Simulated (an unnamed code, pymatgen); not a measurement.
# CdInH, a series: Cd on site 2 exchanged with In on site 1

Space group Pmma (no. 51), a = 5.2008 Å, b = 3.1265 Å, c = 6.9517 Å.

| site | atom | x | y | z |
| --- | --- | --- | --- | --- |
| 2f | In | 1/4 | 1/2 | 0.6224 |
| 2e | Cd | 1/4 | 0 | 0.2008 |
| 2a | H | 0 | 0 | 0 |

A made-up structure: cell and coordinates come from a r2SCAN relaxation of a made-up starting structure.

Calculated pattern (pymatgen): kinematic powder X-ray diffraction, neutral independent atoms without anomalous dispersion, Lorentz-polarisation factor of an unpolarised beam without monochromator, no thermal factor.

Radiation: Cu Kα (mean) X-rays, λ = 1.54184 Å; lines of intensity 0.1 or more. Sites are counted in the order of the table. The series: Cd on site 2 exchanged with In on site 1. At x = 0.5 the mixed sites hold 0.5 In, 0.5 Cd (multiplicity 2); 0.5 Cd, 0.5 In (multiplicity 2), and the other members scale with x.

Line positions don't change along the series; relative intensities do.

```csv
2θ (°),hkl,x = 0,0.02,0.25,0.4,0.5
12.73,001,18.5,18.4,18.0,17.8,17.6
21.34,101,4.2,4.2,4.4,4.5,4.6
25.63,002,12.9,13.0,13.1,13.1,13.2
30.94,102,69.2,69.2,69.0,68.8,68.7
31.37,011,28.8,28.8,28.7,28.6,28.5
34.49,200,40.8,40.8,40.7,40.7,40.6
35.92,111,100.0,100.0,100.0,100.0,100.0
36.91,201,3.2,3.2,3.2,3.1,3.1
38.74,012,10.2,10.2,10.3,10.4,10.4
38.86,003,<0.1,<0.1,<0.1,<0.1,0.1
42.60,112,4.3,4.3,4.1,4.0,4.0
42.72,103,20.2,20.2,20.2,20.2,20.1
43.46,202,6.6,6.6,6.6,6.7,6.7
47.31,211,17.1,17.1,17.0,17.0,16.9
48.93,013,15.9,15.9,15.9,15.9,15.9
52.19,113,0.3,0.3,0.3,0.2,0.2
52.67,004,1.4,1.4,1.3,1.3,1.3
52.83,212,8.4,8.4,8.5,8.6,8.6
52.92,203,<0.1,<0.1,<0.1,0.1,0.1
54.56,301,0.3,0.3,0.3,0.3,0.3
55.77,104,3.7,3.7,3.8,3.8,3.8
59.10,020,8.3,8.3,8.3,8.3,8.3
59.59,302,10.1,10.1,10.1,10.0,10.0
60.73,021,0.7,0.7,0.7,0.6,0.6
61.00,014,6.7,6.7,6.7,6.7,6.6
61.23,213,16.1,16.1,16.1,16.1,16.1
62.72,311,18.6,18.6,18.6,18.6,18.6
63.57,121,0.4,0.4,0.4,0.4,0.4
63.84,114,6.5,6.5,6.5,6.6,6.6
64.49,204,1.5,1.5,1.5,1.4,1.4
65.47,022,1.8,1.8,1.8,1.8,1.8
67.35,005,4.3,4.3,4.3,4.3,4.3
67.39,312,1.1,1.1,1.0,1.0,1.0
67.47,303,4.9,4.9,4.9,4.9,4.9
68.21,122,13.3,13.3,13.2,13.2,13.2
70.05,105,1.1,1.1,1.1,1.1,1.1
70.26,220,9.7,9.7,9.6,9.6,9.6
71.75,221,0.9,0.9,0.8,0.8,0.8
72.00,214,8.0,8.0,7.9,7.9,7.9
72.73,400,4.4,4.4,4.4,4.4,4.4
74.20,401,0.4,0.4,0.4,0.3,0.3
74.72,015,<0.1,<0.1,0.1,0.1,0.1
74.84,313,0.1,0.1,<0.1,<0.1,<0.1
```

Among lines that reach an intensity of 2 and stay in both lists, at x = 0.5 101 rises most in proportion (4.2 to 4.6) and 112 falls most (4.3 to 4.0). Each list is scaled to its own strongest line, so a change of that line moves all others; ratios of lines are what counts. These lines move by under 10 %, so this radiation hardly sees the change.

The contrast between Cd and In is 1 electrons for X-rays and 0.80 fm for neutrons (4.87 and 4.065 fm).

Wall times in the study that this comes from, which may hold more runs than are used here (CdInH), all on 4 threads of AMD EPYC 7B13 (Zen 3), shared host:

| program | run | level | atoms | k-mesh | cutoff | runs | wall time |
| --- | --- | --- | --- | --- | --- | --- | --- |
| pymatgen | X-ray powder pattern | – | – | – | – | 5 | 1.6 to 1.9 s each |
| unnamed code | cell relaxation | r2SCAN | 6 | 5×8×5 | 500 eV | 1 | 63 s |

[Logs are printed without paths, hosts, clocks, repeated set-up lines and the standing remarks that a program may print on its own settings, such as how far it seeks lower states.]

[A formula made up here can match a known compound.]
